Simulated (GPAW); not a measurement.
# Cl/Ni(110): work function by functional and basis

Aim: the work function of both faces of Cl/Ni(110), and its spread over functionals and bases.

Main program and level: GPAW 26.7.0; GPAW, PAW setups; slab in vacuum, relaxation, in the first sound run; inputs show where later runs differ.

### Step 1. Set-up

The cell holds 6 atoms: 5 Ni and 1 Cl. Its edges and angles: a = 3.520 Å, b = 2.489 Å, c = 22.570 Å, α = 90.0°, β = 90.0°, γ = 90.0°. Vacuum lies along c.

Structure file:

```cif
data_structure
_symmetry_space_group_name_H-M 'P 1'
_symmetry_Int_Tables_number 1
_cell_length_a 3.5200
_cell_length_b 2.4890
_cell_length_c 22.5697
_cell_angle_alpha 90.000
_cell_angle_beta 90.000
_cell_angle_gamma 90.000
_cell_volume 197.74
loop_
_atom_site_label
_atom_site_type_symbol
_atom_site_fract_x
_atom_site_fract_y
_atom_site_fract_z
_atom_site_occupancy
Ni1 Ni 0.00000 0.00000 0.35446 1
Ni2 Ni 0.50000 0.50000 0.40960 1
Ni3 Ni 0.00000 0.00000 0.46474 1
Ni4 Ni 0.50000 0.50000 0.51988 1
Ni5 Ni 0.00000 0.00000 0.57502 1
Cl6 Cl 0.50000 0.00000 0.64554 1
```

### Step 2. Relaxation

The atoms are relaxed first, since the surface dipole, and with it the work function, follows the positions of the outer layers. The lowest 3 atoms are held at bulk positions and keep their forces.

run.py reads:

```python
import json
import numpy as np
from ase import Atoms
from ase.constraints import FixAtoms
from ase.optimize import BFGS
from gpaw import GPAW, PW

slab = Atoms(
    ['Ni', 'Ni', 'Ni', 'Ni', 'Ni', 'Cl'],
    positions=[
        [0.00000, 0.00000, 8.00000],
        [1.76000, 1.24451, 9.24451],
        [0.00000, 0.00000, 10.48902],
        [1.76000, 1.24451, 11.73352],
        [0.00000, 0.00000, 12.97803],
        [1.76000, 0.00000, 14.56974]],
    cell=[[3.52, 0.0, 0.0], [0.0, 2.48902, 0.0], [0.0, 0.0, 22.56974]],
    pbc=[True, True, False],
    magmoms=[0.7, 0.7, 0.7, 0.7, 0.7, 0.0])

slab.calc = GPAW(mode=PW(400), xc='PBE', kpts={'size': (9, 13, 1), 'gamma': True},
                 occupations={'name': 'fermi-dirac', 'width': 0.1}, nbands='160%',
                 convergence={'density': 1e-05}, maxiter=200,
                 poissonsolver={'dipolelayer': 'xy'},
                 symmetry={'tolerance': 1e-3, 'extra_ids': [1, 1, 1, 0, 0, 0]}, txt='slab.txt')
result = {}
slab.set_constraint(FixAtoms([0, 1, 2]))
path = []
opt = BFGS(slab, maxstep=0.2)
opt.attach(lambda: path.append((slab.get_potential_energy(), slab.positions.tolist(), slab.get_forces().tolist())))
result['relaxed'] = bool(opt.run(fmax=0.03, steps=40))
result['path'] = path
energy = slab.get_potential_energy()
fermi = slab.calc.get_fermi_level()
v = slab.calc.get_electrostatic_potential().mean((0, 1)) - fermi
n = slab.calc.get_pseudo_density().mean((0, 1))
L = slab.cell[2, 2]
z = np.arange(len(v)) * L / len(v)
low, high = slab.positions[:, 2].min(), slab.positions[:, 2].max()
below, above = np.interp([low - 5.8, high + 5.8], z, v)
slopes = [np.interp(x, z, np.gradient(v, z)) for x in (low - 5.8, high + 5.8)]
eps = np.array([[slab.calc.get_eigenvalues(k, s) for k in range(len(slab.calc.get_ibz_k_points()))]
                for s in range(slab.calc.get_number_of_spins())]) - fermi
top, bottom = eps[eps < 0].max(), eps[eps > 0].min()
dipole = slab.get_dipole_moment()[2]
print(f'energy {energy:.4f} eV, Fermi level {fermi:.4f} eV, dipole {dipole:.5f} e A')
print(f'potential 5.8 A off the faces, from the Fermi level: lower {below:.4f} eV, upper {above:.4f} eV')
print(f'slope of the potential there: lower {slopes[0]:.5f}, upper {slopes[1]:.5f} eV/A')
print(f'nearest levels on the mesh: {top:.4f} and {bottom:.4f} eV')
print('magnetic moment', round(slab.get_magnetic_moment(), 3))
result.update(energy=energy, fermi=fermi, dipole=dipole, below=below, above=above, slopes=slopes, edges=[top, bottom],
              z=z.tolist(), v=v.tolist(), n=n.tolist(), positions=slab.positions.tolist(),
              forces=slab.get_forces(apply_constraint=False).tolist(), moments=slab.get_magnetic_moments().tolist())
json.dump(result, open('result.json', 'w'))
```

The run is started by

```sh
$ OMP_NUM_THREADS=1 OPENBLAS_NUM_THREADS=1 python run.py
```

What it wrote:

```text
Step          Energy          fmax
BFGS:    0      -36.443468        0.186364
BFGS:    1      -36.444286        0.158454
BFGS:    2      -36.447396        0.077894
BFGS:    3      -36.447531        0.075006
BFGS:    4      -36.448639        0.073098
BFGS:    5      -36.448994        0.054263
BFGS:    6      -36.449046        0.048453
BFGS:    7      -36.449251        0.015765
energy -36.3046 eV, Fermi level -0.0194 eV, dipole -0.02545 e A
potential 5.8 A off the faces, from the Fermi level: lower 4.4817 eV, upper 5.0083 eV
slope of the potential there: lower 0.00001, upper 0.00002 eV/A
nearest levels on the mesh: -0.0018 and 0.0034 eV
magnetic moment 3.522
```

Run time: 2.6 h. Hardware: 1 thread of Arm Neoverse N1, shared host; peak memory 0.52 GiB.

The steps of the relaxation:

```tsv
step	energy less that of the first step (eV)	largest force (eV/Å)
1	0.0000	0.1864
2	-0.0008	0.1585
3	-0.0034	0.0779
4	-0.0035	0.0750
5	-0.0042	0.0731
6	-0.0047	0.0543
7	-0.0048	0.0485
8	-0.0050	0.0158
```

The atoms that moved most (Å):

```tsv
atom	dx	dy	dz	length
Cl6	0.000	0.000	0.053	0.053
Ni5	0.000	0.000	0.018	0.018
Ni4	0.000	0.000	-0.011	0.011
```

Final coordinates:

```
Ni Cl
1.0
     3.52000    0.00000    0.00000
     0.00000    2.48902    0.00000
     0.00000    0.00000   22.56974
Ni Cl
5 1
Direct
  0.00000 0.00000 0.35446
  0.50000 0.50000 0.40960
  0.00000 0.00000 0.46474
  0.50000 0.50000 0.51941
  0.00000 0.00000 0.57581
  0.50000 0.00000 0.64787
```

This step gave:

* dipole along the normal: -0.02545 e·Å
* levels nearest the Fermi level on the mesh: -0.001834, 0.003368 eV from the Fermi level
* upper work function: 5.008 eV
* lower work function: 4.482 eV
* site moments: 0.7916, 0.7037, 0.6669, 0.7111, 0.8092, 0.02462 μB
* sum of the site moments: 3.707 μB

The electrostatic potential energy of an electron (without an applied field's), less the Fermi level, planar mean oscillates, so the rows of the table below give means over windows of 1.29 Å about each position, cut where the curve ends. Its maxima inside the range that stand out by 2 % of the span (Å: eV): 8.6: -5.86, 9.9: -6.16, 11.1: -6.23, 12.4: -5.71, 13.8: -2.01. Its minima: 8.1: -10.4, 9.2: -11.1, 10.5: -11.1, 11.7: -11.0, 13.0: -10.8, 14.6: -19.2.

Electrostatic potential energy of an electron (without an applied field's), less the Fermi level, planar mean against z; means over each step:

z (Å), electrostatic potential energy of an electron (without an applied field's), less the Fermi level, planar mean (eV) and a bar from the least value:
```
     0.65        4.5 #############################
     1.94        4.5 #############################
     3.23        4.5 #############################
     4.52        4.5 #############################
     5.80        4.3 #############################
     7.10        0.5 #####################
     8.38       -8.1 ###
     9.68       -8.6 ##
    10.96       -8.7 ##
    12.25       -8.3 ###
    13.54       -5.8 ########
    14.84       -9.7 
    16.12        4.4 #############################
    17.41        5.0 ##############################
    18.71        5.0 ##############################
    20.00        5.0 ##############################
    21.29        5.0 ##############################
```

The pseudo valence density, planar mean oscillates, so the rows of the table below give means over windows of 1 Å about each position, cut where the curve ends. Its maxima inside the range that stand out by 2 % of the span (Å: e/Å³): 8.0: 2.36, 9.2: 2.44, 10.5: 2.42, 11.8: 2.30, 12.9: 2.27, 14.4: 0.545. Its minima: 8.6: 0.644, 9.9: 0.640, 11.2: 0.695, 12.5: 0.679, 13.8: 0.350.

Pseudo valence density, planar mean against z; means over each step:

```tsv
z (Å)	pseudo valence density, planar mean (e/Å³)
4	5.4e-5
5	6.6e-4
6	0.00813
7	0.150
8	1.57
9	1.53
10	1.34
11	1.34
12	1.48
13	1.57
14	0.475
15	0.417
16	0.0501
17	0.00172
18	6.8e-5
```

Site moment by atom:

```tsv
atom	site moment (μB)
Ni1	0.792
Ni2	0.704
Ni3	0.667
Ni4	0.711
Ni5	0.809
Cl6	0.025
```

The relaxation lowered the energy of the cell by 0.00503 eV (energies extrapolated to zero smearing; the optimiser's log prints free energies). The largest force left on a free atom is 0.016 eV/Å.

### Step 3. The slab's potential

The work function is the vacuum plateau of the electrostatic potential less the Fermi level; a dipole layer lets the two faces have plateaus of their own.

This step: GPAW, PAW setups; slab in vacuum (GPAW 26.7.0).

Edit run.py of step 2 so:

```diff
@@ -3,4 +3,2 @@
 from ase import Atoms
-from ase.constraints import FixAtoms
-from ase.optimize import BFGS
 from gpaw import GPAW, PW
@@ -13,5 +11,5 @@
         [0.00000, 0.00000, 10.48902],
-        [1.76000, 1.24451, 11.73352],
-        [0.00000, 0.00000, 12.97803],
-        [1.76000, 0.00000, 14.56974]],
+        [1.76000, 1.24451, 11.72300],
+        [0.00000, 0.00000, 12.99591],
+        [1.76000, 0.00000, 14.62228]],
     cell=[[3.52, 0.0, 0.0], [0.0, 2.48902, 0.0], [0.0, 0.0, 22.56974]],
@@ -24,10 +22,4 @@
                  poissonsolver={'dipolelayer': 'xy'},
-                 symmetry={'tolerance': 1e-3, 'extra_ids': [1, 1, 1, 0, 0, 0]}, txt='slab.txt')
+                 symmetry={'tolerance': 1e-3}, txt='slab.txt')
 result = {}
-slab.set_constraint(FixAtoms([0, 1, 2]))
-path = []
-opt = BFGS(slab, maxstep=0.2)
-opt.attach(lambda: path.append((slab.get_potential_energy(), slab.positions.tolist(), slab.get_forces().tolist())))
-result['relaxed'] = bool(opt.run(fmax=0.03, steps=40))
-result['path'] = path
 energy = slab.get_potential_energy()
```

What it wrote:

```text
energy -36.3046 eV, Fermi level -0.0195 eV, dipole -0.02544 e A
potential 5.8 A off the faces, from the Fermi level: lower 4.4817 eV, upper 5.0087 eV
slope of the potential there: lower 0.00000, upper 0.00003 eV/A
nearest levels on the mesh: -0.0019 and 0.0034 eV
magnetic moment 3.523
```

It took 29 min on 1 thread; peak memory 0.51 GiB.

This step gave:

```
dipole along the normal                    : -0.02544 e·Å
levels nearest the Fermi level on the mesh : -0.001865, 0.003351 eV from the Fermi level
upper work function                        : 5.009 eV
site moments                               : 0.7915, 0.7037, 0.6671, 0.7111, 0.8091, 0.02461 μB
```

The electrostatic potential energy of an electron (without an applied field's), less the Fermi level, planar mean oscillates, so the rows of the table below give means over windows of 1.29 Å about each position, cut where the curve ends. Its maxima inside the range that stand out by 2 % of the span (Å: eV): 8.6: -5.86, 9.9: -6.16, 11.1: -6.23, 12.4: -5.71, 13.8: -2.01. Its minima: 8.1: -10.4, 9.2: -11.1, 10.5: -11.1, 11.7: -11.0, 13.0: -10.8, 14.6: -19.2.

The electrostatic potential energy of an electron (without an applied field's), less the Fermi level, planar mean by z; means over each step:

```tsv
z (Å)	electrostatic potential energy of an electron (without an applied field's), less the Fermi level, planar mean (eV)
0.65	4.52
1.94	4.48
3.23	4.48
4.52	4.48
5.80	4.32
7.10	0.457
8.38	-8.13
9.68	-8.62
10.96	-8.69
12.25	-8.34
13.54	-5.75
14.84	-9.71
16.12	4.37
17.41	5.00
18.71	5.01
20.00	5.01
21.29	5.01
```

Pseudo valence density, planar mean against z:

z (Å), pseudo valence density, planar mean (e/Å³) and a bar:
```
     0.00       0.00 
     0.64       0.00 
     1.29       0.00 
     1.72       0.00 
     2.36       0.00 
     3.01       0.00 
     3.65       0.00 
     4.30       0.00 
     4.73       0.00 
     5.37       0.00 
     6.02       0.01 
     6.66       0.03 
     7.31       0.23 ###
     7.95       2.36 ##############################
     8.38       1.08 ##############
     9.03       1.84 #######################
     9.67       0.93 ############
    10.32       2.04 ##########################
    10.96       0.82 ##########
    11.39       1.31 #################
    12.04       1.38 #################
    12.68       1.35 #################
    13.33       1.22 ###############
    13.97       0.41 #####
    14.40       0.54 #######
    15.05       0.47 ######
    15.69       0.09 #
    16.34       0.01 
    16.98       0.00 
    17.63       0.00 
    18.06       0.00 
    18.70       0.00 
    19.35       0.00 
    19.99       0.00 
    20.64       0.00 
    21.07       0.00 
    21.71       0.00 
    22.35       0.00
```

Force by atom:

```tsv
atom	x (eV/Å)	y (eV/Å)	z (eV/Å)	size
Ni1	0.000	0.000	0.576	0.576
Ni2	0.000	0.000	-0.598	0.598
Ni3	0.000	0.000	-0.006	0.006
Ni4	0.000	0.000	0.002	0.002
Ni5	0.000	0.000	0.016	0.016
Cl6	0.000	0.000	0.011	0.011
```

The potential is flat to 2.9e-5 eV/Å where it is read, so the vacuum is wide enough.

### Step 4. OptPBE vdW: xc = "optPBE-vdW"

The same geometry under optPBE-vdW, to see how far the functional moves the levels against the vacuum (the van der Waals functionals take revPBE setups).

Edit run.py of step 3 so:

```diff
@@ -18,3 +18,3 @@
 
-slab.calc = GPAW(mode=PW(400), xc='PBE', kpts={'size': (9, 13, 1), 'gamma': True},
+slab.calc = GPAW(mode=PW(400), xc='optPBE-vdW', kpts={'size': (9, 13, 1), 'gamma': True},
                  occupations={'name': 'fermi-dirac', 'width': 0.1}, nbands='160%',
```

What it wrote:

```text
energy -93.1093 eV, Fermi level -0.1701 eV, dipole -0.02896 e A
potential 5.8 A off the faces, from the Fermi level: lower 4.6665 eV, upper 5.2665 eV
slope of the potential there: lower -0.00002, upper 0.00004 eV/A
nearest levels on the mesh: -0.0093 and 0.0023 eV
magnetic moment 3.389
```

The job ended after 31 min (1 thread; peak memory 0.64 GiB).

This step gave:

| Item | Value |
| --- | --- |
| dipole along the normal | -0.02896 e·Å |
| levels nearest the Fermi level on the mesh | -0.009319, 0.002299 eV from the Fermi level |
| upper work function | 5.267 eV |
| lower work function | 4.667 eV |
| site moments | 0.7608, 0.6729, 0.6369, 0.6798, 0.7794, 0.02468 μB |
| sum of the site moments | 3.554 μB |

The electrostatic potential energy of an electron (without an applied field's), less the Fermi level, planar mean oscillates, so the rows of the table below give means over windows of 1.29 Å about each position, cut where the curve ends. Its maxima inside the range that stand out by 2 % of the span (Å: eV): 8.6: -5.84, 9.9: -6.14, 11.1: -6.21, 12.4: -5.69, 13.8: -2.00. Its minima: 8.1: -10.3, 9.2: -11.0, 10.5: -11.0, 11.7: -11.0, 13.0: -10.8, 14.6: -19.1.

Electrostatic potential energy of an electron (without an applied field's), less the Fermi level, planar mean against z; means over each step:

z (Å), electrostatic potential energy of an electron (without an applied field's), less the Fermi level, planar mean (eV) and a bar from the least value:
```
     0.65        4.7 #############################
     1.94        4.7 #############################
     3.23        4.7 #############################
     4.52        4.7 #############################
     5.80        4.5 ############################
     7.10        0.5 ####################
     8.38       -8.1 ###
     9.68       -8.6 ##
    10.96       -8.7 ##
    12.25       -8.3 ###
    13.54       -5.7 ########
    14.84       -9.6 
    16.12        4.6 #############################
    17.41        5.3 ##############################
    18.71        5.3 ##############################
    20.00        5.3 ##############################
    21.29        5.3 ##############################
```

The pseudo valence density, planar mean by z:

z (Å), pseudo valence density, planar mean (e/Å³) and a bar:
```
     0.00       0.00 
     0.64       0.00 
     1.29       0.00 
     1.72       0.00 
     2.36       0.00 
     3.01       0.00 
     3.65       0.00 
     4.30       0.00 
     4.73       0.00 
     5.37       0.00 
     6.02       0.01 
     6.66       0.03 
     7.31       0.23 ###
     7.95       2.37 ##############################
     8.38       1.08 ##############
     9.03       1.84 #######################
     9.67       0.93 ############
    10.32       2.04 ##########################
    10.96       0.82 ##########
    11.39       1.31 #################
    12.04       1.37 #################
    12.68       1.35 #################
    13.33       1.21 ###############
    13.97       0.40 #####
    14.40       0.55 #######
    15.05       0.47 ######
    15.69       0.09 #
    16.34       0.01 
    16.98       0.00 
    17.63       0.00 
    18.06       0.00 
    18.70       0.00 
    19.35       0.00 
    19.99       0.00 
    20.64       0.00 
    21.07       0.00 
    21.71       0.00 
    22.35       0.00
```

Site moment by atom:

```tsv
atom	site moment (μB)
Ni1	0.761
Ni2	0.673
Ni3	0.637
Ni4	0.680
Ni5	0.779
Cl6	0.025
```

Force by atom:

```tsv
atom	x (eV/Å)	y (eV/Å)	z (eV/Å)	size
Ni1	0.000	0.000	0.114	0.114
Ni2	0.000	0.000	-0.674	0.674
Ni3	0.000	0.000	-0.011	0.011
Ni4	0.000	0.000	0.107	0.107
Ni5	0.000	0.000	0.156	0.156
Cl6	0.000	0.000	0.309	0.309
```

The upper face's work function is 5.267 eV, against 5.009 eV in the first plane-wave PBE run at this geometry.

### Step 5. Self-consistent run: xc = "vdW-DF2"

The same geometry under vdW-DF2, to see how far the functional moves the levels against the vacuum (the van der Waals functionals take revPBE setups).

Edit run.py of step 4 so:

```diff
@@ -18,3 +18,3 @@
 
-slab.calc = GPAW(mode=PW(400), xc='optPBE-vdW', kpts={'size': (9, 13, 1), 'gamma': True},
+slab.calc = GPAW(mode=PW(400), xc='vdW-DF2', kpts={'size': (9, 13, 1), 'gamma': True},
                  occupations={'name': 'fermi-dirac', 'width': 0.1}, nbands='160%',
```

What it wrote:

```text
energy -334.1920 eV, Fermi level -0.2868 eV, dipole -0.02756 e A
potential 5.8 A off the faces, from the Fermi level: lower 4.8969 eV, upper 5.4681 eV
slope of the potential there: lower -0.00022, upper 0.00009 eV/A
nearest levels on the mesh: -0.0002 and 0.0023 eV
magnetic moment 3.322
```

Wall time 41 min (1 thread); peak memory 0.64 GiB.

Numbers from this step:

| Property | Result |
| --- | --- |
| dipole along the normal | -0.02756 e·Å |
| levels nearest the Fermi level on the mesh | -2.39e-4, 0.002270 eV from the Fermi level |
| upper work function | 5.468 eV |
| lower work function | 4.897 eV |
| site moments | 0.7424, 0.6546, 0.6226, 0.6614, 0.7734, 0.02632 μB |
| sum of the site moments | 3.481 μB |

The electrostatic potential energy of an electron (without an applied field's), less the Fermi level, planar mean oscillates, so the rows of the table below give means over windows of 1.29 Å about each position, cut where the curve ends. Its maxima inside the range that stand out by 2 % of the span (Å: eV): 8.6: -5.89, 9.9: -6.23, 11.1: -6.30, 12.4: -5.76, 13.8: -2.07. Its minima: 8.1: -10.4, 9.2: -11.1, 10.5: -11.1, 11.7: -11.1, 13.0: -10.9, 14.6: -19.0.

Electrostatic potential energy of an electron (without an applied field's), less the Fermi level, planar mean against z; means over each step:

```tsv
z (Å)	electrostatic potential energy of an electron (without an applied field's), less the Fermi level, planar mean (eV)
0.65	4.94
1.94	4.90
3.23	4.90
4.52	4.89
5.80	4.69
7.10	0.640
8.38	-8.12
9.68	-8.68
10.96	-8.75
12.25	-8.39
13.54	-5.80
14.84	-9.50
16.12	4.77
17.41	5.45
18.71	5.47
20.00	5.47
21.29	5.47
```

The upper face's work function is 5.468 eV, against 5.009 eV in the first plane-wave PBE run at this geometry.

### Step 6. Self-consistent run: xc = "revPBE"

The same geometry under revPBE, to see how far the functional moves the levels against the vacuum.

Edit run.py of step 5 so:

```diff
@@ -18,3 +18,3 @@
 
-slab.calc = GPAW(mode=PW(400), xc='vdW-DF2', kpts={'size': (9, 13, 1), 'gamma': True},
+slab.calc = GPAW(mode=PW(400), xc='revPBE', kpts={'size': (9, 13, 1), 'gamma': True},
                  occupations={'name': 'fermi-dirac', 'width': 0.1}, nbands='160%',
```

What it wrote:

```text
energy -34.1609 eV, Fermi level 0.1047 eV, dipole -0.02745 e A
potential 5.8 A off the faces, from the Fermi level: lower 4.3258 eV, upper 4.8943 eV
slope of the potential there: lower -0.00000, upper 0.00003 eV/A
nearest levels on the mesh: -0.0005 and 0.0090 eV
magnetic moment 3.539
```

Wall time 34 min (1 thread); peak memory 0.51 GiB.

Numbers from this step:

```yaml
dipole_along_the_normal: -0.02745 e·Å
levels_nearest_the_fermi_level_on_the_mesh: -4.99e-4, 0.008973 eV from the Fermi level
upper_work_function: 4.894 eV
lower_work_function: 4.326 eV
site_moments: 0.7960, 0.7094, 0.6716, 0.7169, 0.8193, 0.02429 μB
sum_of_the_site_moments: 3.737 μB
```

The upper face's work function is 4.894 eV, against 5.009 eV in the first plane-wave PBE run at this geometry.

(Part 1 of 2 ends here.)

[Logs are printed without paths, hosts, clocks, repeated set-up lines and the standing remarks that a program may print on its own settings, such as how far it seeks lower states.]

[Hosts, paths, dates, database ids (printed as entryN), source tags and the programs' standing remarks are cut or masked in the printed files.]
